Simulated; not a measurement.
# CN on Mg(0001), fcc start, 2x2 cell: photoemission fingerprints, part 2 of 4

What would XPS and UPS show for CN on Mg(0001), fcc start, 2x2 cell?

DFT, PBE, plane-wave PAW, default files, scalar-relativistic.

So far, work function, upper face (eV): step 2 (the clean face) 3.76.

## Step 3: Relaxing the atoms

System of this step: Mg16CN. The cell holds 18 atoms: 1 N, 1 C and 16 Mg. Its edges and angles: a = 6.380 Å, b = 6.380 Å, c = 25.115 Å, α = 90.0°, β = 90.0°, γ = 60.0°. It derives from Mg. How the cell was made: adsorbate; added: CN; site: fcc; coverage 0.25 monolayer; cell: 2x2; on one face. Regions: ad, 2 atoms (1 N and 1 C); L1, 4 atoms (4 Mg); L2, 4 atoms (4 Mg); L3, 4 atoms (4 Mg); rest, 4 atoms (4 Mg). Vacuum lies along c.

Levels and vacuum steps follow bond lengths, so the atoms are relaxed first. 8 atoms are held to stand for the bulk. A dipole correction cancels the field between unlike faces.

File input.yaml:

```yaml
crystal:
  lattice:
    - [6.38, 0.0, 0.0]
    - [3.19, 5.5252420761, 0.0]
    - [0.0, 0.0, 25.115]
  atoms:
    - { symbol: "N", position: [0.169111246, 0.166666667, 0.701373681] }
    - { symbol: C, position: [0.166674554, 0.166666667, 0.654389807] }
    - { symbol: Mg, position: [0.0, 0.0, 0.608600438] }
    - { symbol: Mg, position: [0.5, 0.0, 0.608600438] }
    - { symbol: Mg, position: [0.0, 0.5, 0.608600438] }
    - { symbol: Mg, position: [0.5, 0.5, 0.608600438] }
    - { symbol: Mg, position: [0.833333333, 0.333333333, 0.505275732] }
    - { symbol: Mg, position: [0.333333333, 0.333333333, 0.505275732] }
    - { symbol: Mg, position: [0.833333333, 0.833333333, 0.505275732] }
    - { symbol: Mg, position: [0.333333333, 0.833333333, 0.505275732] }
    - { symbol: Mg, position: [0.0, 0.0, 0.401951025] }
    - { symbol: Mg, position: [0.5, 0.0, 0.401951025] }
    - { symbol: Mg, position: [0.0, 0.5, 0.401951025] }
    - { symbol: Mg, position: [0.5, 0.5, 0.401951025] }
    - { symbol: Mg, position: [0.833333333, 0.333333333, 0.298626319] }
    - { symbol: Mg, position: [0.333333333, 0.333333333, 0.298626319] }
    - { symbol: Mg, position: [0.833333333, 0.833333333, 0.298626319] }
    - { symbol: Mg, position: [0.333333333, 0.833333333, 0.298626319] }
kpoints:
  mp_grid: { grid: [6, 6, 1] }
scf:
  occupations: { method: fermi_dirac, width: 0.05 }
  n_extra_bands: 14
hamiltonian:
  xc: pbe
  pseudopotentials: { kind: paw }
output:
  forces: true
  write_potential: true
  volumetric_format: []
efield:
  axis: 3
  dipole_correction: true
relax:
  f_tol: 0.03
  max_steps: 45
  constraints: [{ sites: [10, 11, 12, 13, 14, 15, 16, 17] }]
```

Started as:

```
$ dft run input.yaml --threads 8 --pin off --max-ram 20480MiB --backend cpu --events-out ev --progress --plain --runs-dir out
```

Numbers of over 12 decimals in the logs are rounded to 6 here.

Log:

```text
[...]
Crystal: 18 atoms, lattice volume = 885.330 Å³
Basis set: ecut = 420 eV, 17351 PW (Γ), exchange–correlation on 90×90×360 points (8 copies of the dense FFT grid, shifted against one another)
Bands: 99, of which v1, the nominal top of the filled ones, is band 85 counted from 1 (84 counted from 0)
Symmetry: 1 space group operations
[...]
k-points: 20 of 36 (time reversal used)
[...]
SCF iter   1: F=—  HF=-31412.320718 eV  |F-HF|=—  |Δ(HF+E_count)|=         —  Δρ=2.66e-3  dr2=1.07e0  ethr=1.77e-3  p=-0.284 e·Å  D=-5.80e-2 V/Å  ΔV_dip=1.46 eV  dr2_dipole=5.16e-1  V_vac-E_F(+/−)=5.24/3.79 eV  ⟨swp⟩=13.8  Hψ=10627  notcnv=0  defer=13
[...]
SCF iter   6: F=-31412.244112 eV  HF=-31412.244115 eV  |F-HF|=2.88e-6  |Δ(HF+E_count)|=   4.32e-5  Δρ=2.09e-5  dr2=6.11e-6  ethr=1.33e-8  p=-0.191 e·Å  D=-3.90e-2 V/Å  ΔV_dip=0.98 eV  dr2_dipole=1.69e-7  V_vac-E_F(+/−)=4.78/3.80 eV  ⟨swp⟩=11.0  Hψ=16325  notcnv=0
SCF 1 converged in 6 iterations: F = -31412.244112 eV  dr2 = 6.11e-6
[...]
relax step   1: F+E_penalty+E_count = -31412.24411220 eV  Δ(F+E_penalty+E_count) = +0.000e0 eV  max|allowed force component| = 8.948e-1 eV/Å  Δτ_max = 0.0000 Å  (6 SCF iters, dr2 threshold 2.25e-5 eV, accepted)
[...]
SCF iter   5: F=-31412.444441 eV  HF=-31412.444433 eV  |F-HF|=8.05e-6  |Δ(HF+E_count)|=   3.00e-5  Δρ=3.69e-5  dr2=1.38e-5  ethr=2.96e-8  p=-0.233 e·Å  D=-4.76e-2 V/Å  ΔV_dip=1.20 eV  dr2_dipole=2.56e-7  V_vac-E_F(+/−)=4.98/3.79 eV  ⟨swp⟩=10.8  Hψ=16228  notcnv=0
SCF 2 converged in 5 iterations: F = -31412.444441 eV  dr2 = 1.38e-5
relax step   2: F+E_penalty+E_count = -31412.44444131 eV  Δ(F+E_penalty+E_count) = -2.003e-1 eV  max|allowed force component| = 1.008e0 eV/Å  Δτ_max = 0.1920 Å  (5 SCF iters, dr2 threshold 5.00e-5 eV, accepted)
SCF iter   1: F=—  HF=-31412.661104 eV  |F-HF|=—  |Δ(HF+E_count)|=         —  Δρ=1.32e-2  dr2=9.15e-1  ethr=3.06e-3  p=-0.233 e·Å  D=-4.76e-2 V/Å  ΔV_dip=1.20 eV  dr2_dipole=3.27e-2  V_vac-E_F(+/−)=4.98/3.78 eV  ⟨swp⟩=3.1  Hψ=3775  notcnv=0  defer=8
[...]
SCF iter   5: F=-31412.475141 eV  HF=-31412.475135 eV  |F-HF|=6.52e-6  |Δ(HF+E_count)|=   2.12e-5  Δρ=4.24e-5  dr2=1.27e-5  ethr=3.76e-8  p=-0.290 e·Å  D=-5.92e-2 V/Å  ΔV_dip=1.49 eV  dr2_dipole=6.11e-7  V_vac-E_F(+/−)=5.25/3.76 eV  ⟨swp⟩=11.2  Hψ=16100  notcnv=0
SCF 3 converged in 5 iterations: F = -31412.475141 eV  dr2 = 1.27e-5
relax step   3: F+E_penalty+E_count = -31412.47514143 eV  Δ(F+E_penalty+E_count) = -3.070e-2 eV  max|allowed force component| = 3.210e0 eV/Å  Δτ_max = 0.1945 Å  (5 SCF iters, dr2 threshold 6.35e-5 eV, accepted)
[...]
relax step   4: F+E_penalty+E_count = -31412.52183144 eV  Δ(F+E_penalty+E_count) = -4.669e-2 eV  max|allowed force component| = 2.690e-1 eV/Å  Δτ_max = 0.0637 Å  (5 SCF iters, dr2 threshold 1.00e-4 eV, accepted)
[...]
relax step   5: F+E_penalty+E_count = -31412.52162526 eV  Δ(F+E_penalty+E_count) = +2.062e-4 eV  max|allowed force component| = 7.614e-2 eV/Å  Δτ_max = 0.0503 Å  (6 SCF iters, dr2 threshold 4.52e-6 eV, rejected (line search))
[...]
relax step   6: F+E_penalty+E_count = -31412.52376769 eV  Δ(F+E_penalty+E_count) = -1.936e-3 eV  max|allowed force component| = 2.759e-2 eV/Å  Δτ_max = 0.0252 Å  (6 SCF iters, accepted)
[...]
relax step   7: F+E_penalty+E_count = -31412.52370707 eV  Δ(F+E_penalty+E_count) = +6.062e-5 eV  max|allowed force component| = 1.959e-1 eV/Å  Δτ_max = 0.0393 Å  (6 SCF iters, rejected (line search))
[...]
SCF iter   2: F=-31412.523768 eV  HF=-31412.523768 eV  |F-HF|=4.97e-9  |Δ(HF+E_count)|=   1.82e-6  Δρ=1.02e-6  dr2=1.11e-8  ethr=3.34e-11  p=-0.299 e·Å  D=-6.12e-2 V/Å  ΔV_dip=1.54 eV  dr2_dipole=1.32e-9  V_vac-E_F(+/−)=5.30/3.76 eV  ⟨swp⟩=10.9  Hψ=12212  notcnv=0
SCF 8 converged in 2 iterations: F = -31412.523768 eV  dr2 = 1.11e-8
relax step   8: F+E_penalty+E_count = -31412.52376772 eV  Δ(F+E_penalty+E_count) = -2.513e-8 eV  max|allowed force component| = 2.735e-2 eV/Å  Δτ_max = 0.0000 Å  (2 SCF iters, accepted)
NSCF: frozen V_eff on 20 k-points
[...]
SCF converged after 2 iterations
Free energy (F): -31412.523768 eV
[...]
Internal energy: -31412.458854 eV  (E = F + TS)
E sigma→0 (E₀):  -31412.491311 eV
Entropy (-TS):   -0.064913 eV (-3.606 meV/atom)
Fermi energy:    -0.035257 eV
Dipole field:    D = -0.061190 V/Å  (p = -0.299380 e·Å, saw-weighted, corrected)
Work function:   Φ+ = 5.3007 eV   Φ− = 3.7638 eV
[...]
--- Forces (eV/Å), atoms counted from 1 ---
  atom   1  N      0.00075227     0.00002212    -0.02735232
  atom   2  C     -0.00391218    -0.00051177     0.01958327
  atom   3  Mg    -0.00123181    -0.00094679     0.00044879
  atom   4  Mg     0.00338561    -0.00166160    -0.00097813
  atom   5  Mg     0.00045747     0.00303124    -0.00053839
  atom   6  Mg    -0.00028418     0.00002332     0.00454485
  atom   7  Mg    -0.00039066     0.00015574     0.00039177
  atom   8  Mg     0.00011025     0.00012842     0.00015681
  atom   9  Mg    -0.00010482    -0.00000234    -0.00003163
  atom  10  Mg    -0.00011663    -0.00030018     0.00024877
  atom  11  Mg     0.03892896     0.02213843     0.05738032
  atom  12  Mg    -0.03834554     0.02252029     0.05795070
  atom  13  Mg     0.00062227    -0.04462886     0.05767488
  atom  14  Mg    -0.00007535    -0.00000824     0.08429767
  atom  15  Mg     0.06057278    -0.03511608    -0.05979428
  atom  16  Mg    -0.06049998    -0.03483279    -0.05927705
  atom  17  Mg     0.00011309     0.00002175    -0.07510196
  atom  18  Mg    -0.00020893     0.06992860    -0.05956464
  max |Σ_I F_I| component: 2.27e-4 eV/Å
--- Band table (eV; the first three rows and the last of 20) ---
  k-point 0: bands = [... 81 lower, -1.1141, -1.0767, -1.0702, -1.0682, -0.5324, 0.1859, 0.1902, 0.3120, ... 10 higher]
  k-point 1: bands = [... 81 lower, -0.9448, -0.7665, -0.6447, -0.3772, -0.1909, 0.0391, 0.2404, 0.6832, ... 10 higher]
  k-point 2: bands = [... 81 lower, -0.8123, -0.5453, -0.0921, 0.0864, 0.2749, 0.9955, 1.0087, 1.0453, ... 10 higher]
  k-point 19: bands = [... 81 lower, -0.9804, -0.5871, 0.2055, 0.3618, 0.5514, 1.1645, 1.5604, 1.6369, ... 10 higher]
--- Relaxed structure (8 steps of the walk, 6 accepted, 0 SCFs on fresh bases) ---
  F+E_penalty+E_count = -31412.52376772 eV   max|allowed force component| = 2.735e-2 eV/Å
  atoms:
    - { symbol: N, position: [0.171420, 0.166876, 0.716932] }
    - { symbol: C, position: [0.166195, 0.166624, 0.669943] }
    - { symbol: Mg, position: [-0.00155186, -0.00163739, 0.611791] }
    - { symbol: Mg, position: [0.504318, -0.00212283, 0.611863] }
    - { symbol: Mg, position: [-0.00180169, 0.503762, 0.611828] }
    - { symbol: Mg, position: [0.500128, 0.499999, 0.605922] }
    - { symbol: Mg, position: [0.836281, 0.331920, 0.506318] }
    - { symbol: Mg, position: [0.331932, 0.331816, 0.506364] }
    - { symbol: Mg, position: [0.833477, 0.833336, 0.504361] }
    - { symbol: Mg, position: [0.331987, 0.836264, 0.506340] }
    - { symbol: Mg, position: [0.0, 0.0, 0.401951] }
    - { symbol: Mg, position: [0.5, 0.0, 0.401951] }
    - { symbol: Mg, position: [0.0, 0.5, 0.401951] }
    - { symbol: Mg, position: [0.500000, 0.5, 0.401951] }
    - { symbol: Mg, position: [0.833333, 0.333333333, 0.298626319] }
    - { symbol: Mg, position: [0.333333, 0.333333333, 0.298626319] }
    - { symbol: Mg, position: [0.833333, 0.833333, 0.298626319] }
    - { symbol: Mg, position: [0.333333333, 0.833333, 0.298626319] }
```

It took 2.4 min on 8 threads of Arm Neoverse V1, shared host; peak memory 3.6 GiB; 19 min of CPU time.

This run has no spin polarisation although its electron count is odd.

The steps of the relaxation:

| step | energy less that of the first step (eV) | largest force component (eV/Å) |
| --- | --- | --- |
| 1 | 0.0000 | 0.8948 |
| 2 | -0.2003 | 1.0079 |
| 3 | -0.2310 | 3.2102 |
| 4 | -0.2777 | 0.2690 |
| 5 | -0.2775 | 0.0761 |
| 6 | -0.2797 | 0.0276 |
| 7 | -0.2796 | 0.1959 |
| 8 | -0.2797 | 0.0274 |

Relaxation steps 5, 7 were tried and not accepted.

The atoms that moved most (Å):

| atom | dx | dy | dz | length |
| --- | --- | --- | --- | --- |
| N1 | 0.015 | 0.001 | 0.391 | 0.391 |
| C2 | -0.003 | 0.000 | 0.391 | 0.391 |
| Mg4 | 0.021 | -0.012 | 0.082 | 0.085 |
| Mg5 | 0.001 | 0.021 | 0.081 | 0.084 |
| Mg3 | -0.015 | -0.009 | 0.080 | 0.082 |
| Mg6 | 0.001 | 0.000 | -0.067 | 0.067 |
| Mg8 | -0.014 | -0.008 | 0.027 | 0.032 |
| Mg10 | 0.001 | 0.016 | 0.027 | 0.031 |

Numbers from this step:

```
free energy               : -31412.5238 eV
energy at zero smearing   : -31412.4913 eV
smearing term TS          : 0.06491 eV
Fermi energy              : -0.03526 eV
symmetry operations       : 1
work function, upper face : 5.300 eV
work function, lower face : 3.764 eV
```

The relaxation ends 16 meV an atom lower, with a largest force component of 0.027 eV/Å on the free atoms. For the work function, upper face, step 2 gave 3.76 eV; this run, with 18 atoms, gives 5.30 eV (+41 %).

## Step 4: Bands by layer

The main run: bands along the zone's path, each state's share in the top and middle regions, the DOS and the planar potential. The cell holds 4 small cells, so the bands are unfolded.

File input.yaml:

```yaml
crystal:
  lattice:
    - [6.38, 0.0, 0.0]
    - [3.19, 5.5252420761, 0.0]
    - [0.0, 0.0, 25.115]
  atoms:
    - { symbol: "N", position: [0.1714199128, 0.1668764651, 0.7169318431] }
    - { symbol: C, position: [0.1661952071, 0.1666235439, 0.6699431539] }
    - { symbol: Mg, position: [-0.0015518584, -0.0016373868, 0.6117910259] }
    - { symbol: Mg, position: [0.5043183904, -0.002122832, 0.6118628633] }
    - { symbol: Mg, position: [-0.0018016917, 0.5037616542, 0.6118283297] }
    - { symbol: Mg, position: [0.5001280286, 0.4999994002, 0.6059219087] }
    - { symbol: Mg, position: [0.8362814434, 0.3319195128, 0.5063181549] }
    - { symbol: Mg, position: [0.3319320823, 0.3318155213, 0.5063642539] }
    - { symbol: Mg, position: [0.8334767921, 0.833335951, 0.5043605918] }
    - { symbol: Mg, position: [0.3319866038, 0.836263864, 0.5063404882] }
    - { symbol: Mg, position: [0.0, 0.0, 0.401951025] }
    - { symbol: Mg, position: [0.5, 0.0, 0.401951025] }
    - { symbol: Mg, position: [0.0, 0.5, 0.401951025] }
    - { symbol: Mg, position: [0.5, 0.5, 0.401951025] }
    - { symbol: Mg, position: [0.833333333, 0.333333333, 0.298626319] }
    - { symbol: Mg, position: [0.333333333, 0.333333333, 0.298626319] }
    - { symbol: Mg, position: [0.833333333, 0.833333333, 0.298626319] }
    - { symbol: Mg, position: [0.333333333, 0.833333333, 0.298626319] }
kpoints:
  mp_grid: { grid: [6, 6, 1] }
scf:
  occupations: { method: fermi_dirac, width: 0.05 }
  n_extra_bands: 26
hamiltonian:
  xc: pbe
  pseudopotentials: { kind: paw }
output:
  forces: true
  write_potential: true
  volumetric_format: []
  efg: { contact_densities: true }
  dos:
    projected:
      site_lists:
        adsorbate: [0, 1]
        layer_1: [2, 3, 4, 5]
        layer_2: [6, 7, 8, 9]
        layer_3: [10, 11, 12, 13]
        other_layers: [14, 15, 16, 17]
    de: 0.05
    e_range: [-30, 12]
    method: { smearing: { sigma: 0.15, scheme: gaussian } }
  eigenstates:
    kpoints:
      - [0.33333333, -0.33333333, 0.0]
      - [0.25, -0.375, 0.0]
      - [0.16666667, -0.41666667, 0.0]
      - [0.08333333, -0.45833333, 0.0]
      - [0.0, 0.5, 0.0]
      - [-0.08333333, 0.45833333, 0.0]
      # [... 29 more points ...]
      - [0.25, 0.5, 0.0]
      - [0.29166667, -0.41666667, 0.0]
    e_range: [-8.0, 4.0]
    unfold:
      supercell_matrix: [[2, 0, 0], [0, 2, 0], [0, 0, 1]]
      layers:
        axis: 3
        edges: [0.139359, 0.428047, 0.428147, 0.570765, 0.570865, 0.876198]
efield:
  axis: 3
  dipole_correction: true
```

Log:

```text
[...]
Crystal: 18 atoms, lattice volume = 885.330 Å³
Basis set: ecut = 420 eV, 17351 PW (Γ), exchange–correlation on 90×90×360 points (8 copies of the dense FFT grid, shifted against one another)
Bands: 111, of which v1, the nominal top of the filled ones, is band 85 counted from 1 (84 counted from 0)
Symmetry: 1 space group operations
[...]
k-points: 20 of 36 (time reversal used)
[...]
SCF iter   1: F=—  HF=-31412.591733 eV  |F-HF|=—  |Δ(HF+E_count)|=         —  Δρ=2.36e-3  dr2=8.99e-1  ethr=1.77e-3  p=-0.396 e·Å  D=-8.09e-2 V/Å  ΔV_dip=2.03 eV  dr2_dipole=4.51e-1  V_vac-E_F(+/−)=5.81/3.78 eV  ⟨swp⟩=11.8  Hψ=12082  notcnv=0  defer=179
[...]
SCF iter   8: F=-31412.523766 eV  HF=-31412.523766 eV  |F-HF|=1.64e-9  |Δ(HF+E_count)|=   3.65e-8  Δρ=1.21e-6  dr2=2.36e-8  ethr=5.92e-11  p=-0.299 e·Å  D=-6.12e-2 V/Å  ΔV_dip=1.54 eV  dr2_dipole=2.03e-9  V_vac-E_F(+/−)=5.30/3.76 eV  ⟨swp⟩=23.2  Hψ=17582  notcnv=0
WARN: efield: at this solve's end the planar-averaged density reaches 1.02e-5 e/Å³ inside the ramp window [0.9180, 0.0976] (bound 1e-5 e/Å³), and -4.50e-7 e/Å³ on another of its planes; the window's nearer edge stands 5.05 Å from this solve's nearest atom along the axis. Its work functions, free energy, forces, stress, dipole, levels and responses can be off, and this figure does not tell by how much. A short vacuum, a low `basis.ecutwfc` or `basis.ecutrho_ratio` and negative occupations (`scf.occupations.method`) can put density there. See the manual's quickstart, § The vacuum guard
SCF 1 converged in 8 iterations: F = -31412.523766 eV  dr2 = 2.36e-8
[...]
efield: sawtooth ramp at fractional position 0.9578 (kept from the solve that this one continues, or follows in the run), width 0.1000; the density the first Hamiltonian is built on has a dipole p = -0.299 e·Å; the dipole correction subtracts the counter field D = -6.12e-2 V/Å, which shifts the + side's vacuum level by +1.54 eV against the − side's; the planar-averaged density in the ramp window peaks in size at 1.0e-5 e/Å³
[...]
SCF converged after 8 iterations
Free energy (F): -31412.523766 eV
[...]
Internal energy: -31412.458851 eV  (E = F + TS)
E sigma→0 (E₀):  -31412.491309 eV
Entropy (-TS):   -0.064914 eV (-3.606 meV/atom)
Fermi energy:    -0.047256 eV
Dipole field:    D = -0.061146 V/Å  (p = -0.299166 e·Å, saw-weighted, corrected)
Work function:   Φ+ = 5.3002 eV   Φ− = 3.7643 eV
[...]
Vacuum region:   at the solve's end the planar-averaged density reaches 1.02e-5 e/Å³ inside the ramp window [0.9180, 0.0976] (bound 1e-5 e/Å³), and -4.50e-7 e/Å³ on another of its planes
[...]
--- Forces (eV/Å), atoms counted from 1 ---
  atom   1  N      0.00092469     0.00004675    -0.02741673
  atom   2  C     -0.00376856    -0.00049229     0.01972885
  atom   3  Mg    -0.00123678    -0.00095229     0.00044982
  atom   4  Mg     0.00337358    -0.00164987    -0.00096516
  atom   5  Mg     0.00046389     0.00302364    -0.00052995
  atom   6  Mg    -0.00029024     0.00002228     0.00454624
  atom   7  Mg    -0.00038901     0.00015442     0.00039021
  atom   8  Mg     0.00010854     0.00012771     0.00015786
  atom   9  Mg    -0.00010374    -0.00000222    -0.00002906
  atom  10  Mg    -0.00011719    -0.00029819     0.00024826
  atom  11  Mg     0.03892774     0.02213798     0.05738011
  atom  12  Mg    -0.03834433     0.02251915     0.05795048
  atom  13  Mg     0.00062165    -0.04462736     0.05767476
  atom  14  Mg    -0.00007496    -0.00000816     0.08429312
  atom  15  Mg     0.06056971    -0.03511414    -0.05979295
  atom  16  Mg    -0.06049690    -0.03483119    -0.05927635
  atom  17  Mg     0.00011284     0.00002175    -0.07509912
  atom  18  Mg    -0.00020863     0.06992508    -0.05956352
  max |Σ_I F_I| component: 1.47e-4 eV/Å
--- PAW observables at the nuclei: V_zz in 10²¹ V/m², potentials from the cell's mean, atoms counted from 1 ---
  atom   1  N  V_zz =   -11.126620   η = 0.0013   by run symmetry: allowed
            electrostatic potential = -505.184593 V   contact ρ = 1420.159524 e/Å³
  atom   2  C  V_zz =    -4.848911   η = 0.0034   by run symmetry: allowed
            electrostatic potential = -406.224816 V   contact ρ = 870.677617 e/Å³
  atom   3  Mg V_zz =    +0.911307   η = 0.0700   by run symmetry: allowed
            electrostatic potential = -1092.694469 V   contact ρ = 7800.401984 e/Å³
  atom   4  Mg V_zz =    +0.923752   η = 0.0307   by run symmetry: allowed
            electrostatic potential = -1092.683822 V   contact ρ = 7800.439196 e/Å³
  atom   5  Mg V_zz =    +0.917517   η = 0.0495   by run symmetry: allowed
            electrostatic potential = -1092.688716 V   contact ρ = 7800.422790 e/Å³
  atom   6  Mg V_zz =    +1.392521   η = 0.0003   by run symmetry: allowed
            electrostatic potential = -1093.096763 V   contact ρ = 7802.041645 e/Å³
  atom   7  Mg V_zz =    -0.200983   η = 0.4702   by run symmetry: allowed
            electrostatic potential = -1093.197193 V   contact ρ = 7800.746629 e/Å³
  atom   8  Mg V_zz =    -0.201778   η = 0.5360   by run symmetry: allowed
            electrostatic potential = -1093.195049 V   contact ρ = 7800.746035 e/Å³
  atom   9  Mg V_zz =    +0.435467   η = 0.0091   by run symmetry: allowed
            electrostatic potential = -1093.109524 V   contact ρ = 7801.402765 e/Å³
  atom  10  Mg V_zz =    -0.201356   η = 0.5018   by run symmetry: allowed
            electrostatic potential = -1093.196177 V   contact ρ = 7800.746398 e/Å³
  atom  11  Mg V_zz =    +0.334458   η = 0.4078   by run symmetry: allowed
            electrostatic potential = -1093.199004 V   contact ρ = 7800.907301 e/Å³
  atom  12  Mg V_zz =    +0.335761   η = 0.3947   by run symmetry: allowed
            electrostatic potential = -1093.198514 V   contact ρ = 7800.908844 e/Å³
  atom  13  Mg V_zz =    +0.335209   η = 0.4008   by run symmetry: allowed
            electrostatic potential = -1093.198756 V   contact ρ = 7800.908139 e/Å³
  atom  14  Mg V_zz =    +0.512229   η = 0.0002   by run symmetry: allowed
            electrostatic potential = -1093.107484 V   contact ρ = 7800.987857 e/Å³
  atom  15  Mg V_zz =    +1.156673   η = 0.0612   by run symmetry: allowed
            electrostatic potential = -1092.894499 V   contact ρ = 7801.254320 e/Å³
  atom  16  Mg V_zz =    +1.159981   η = 0.0604   by run symmetry: allowed
            electrostatic potential = -1092.894217 V   contact ρ = 7801.257258 e/Å³
  atom  17  Mg V_zz =    +1.461286   η = 0.0005   by run symmetry: allowed
            electrostatic potential = -1092.832971 V   contact ρ = 7801.408411 e/Å³
  atom  18  Mg V_zz =    +1.158267   η = 0.0608   by run symmetry: allowed
            electrostatic potential = -1092.894372 V   contact ρ = 7801.255641 e/Å³
--- Band table (eV; the first three rows and the last of 20) ---
  k-point 0: bands = [... 81 lower, -1.1261, -1.0887, -1.0822, -1.0802, -0.5444, 0.1739, 0.1782, 0.3000, ... 22 higher]
  k-point 1: bands = [... 81 lower, -0.9568, -0.7785, -0.6567, -0.3892, -0.2029, 0.0271, 0.2284, 0.6712, ... 22 higher]
  k-point 2: bands = [... 81 lower, -0.8243, -0.5573, -0.1041, 0.0744, 0.2629, 0.9835, 0.9967, 1.0333, ... 22 higher]
  k-point 19: bands = [... 81 lower, -0.9924, -0.5991, 0.1935, 0.3498, 0.5394, 1.1525, 1.5484, 1.6249, ... 22 higher]
```

The job ended after 2.1 min (8 threads; peak memory 5.4 GiB; 16 min of CPU time).

Numbers from this step:

```
Fermi energy                                   : -0.04726 eV
share of occupied states in no projected shell : 0.1995 of the occupied states in the window
DOS at the Fermi level                         : 8.220 states/eV/cell
work function, upper face                      : 5.301 eV
```

(Part 2 of 4 ends here.)

[Logs are printed without paths, hosts, clocks, repeated set-up lines and the standing remarks that a program may print on its own settings, such as how far it seeks lower states.]

[Hosts, paths, dates, database ids (printed as entryN), source tags and the programs' standing remarks are cut or masked in the printed files.]

[Maps of the electrostatic potential energy from the program leave out the sawtooth potential of an applied field or a dipole correction, so their vacuum need not be flat; work functions include it.]
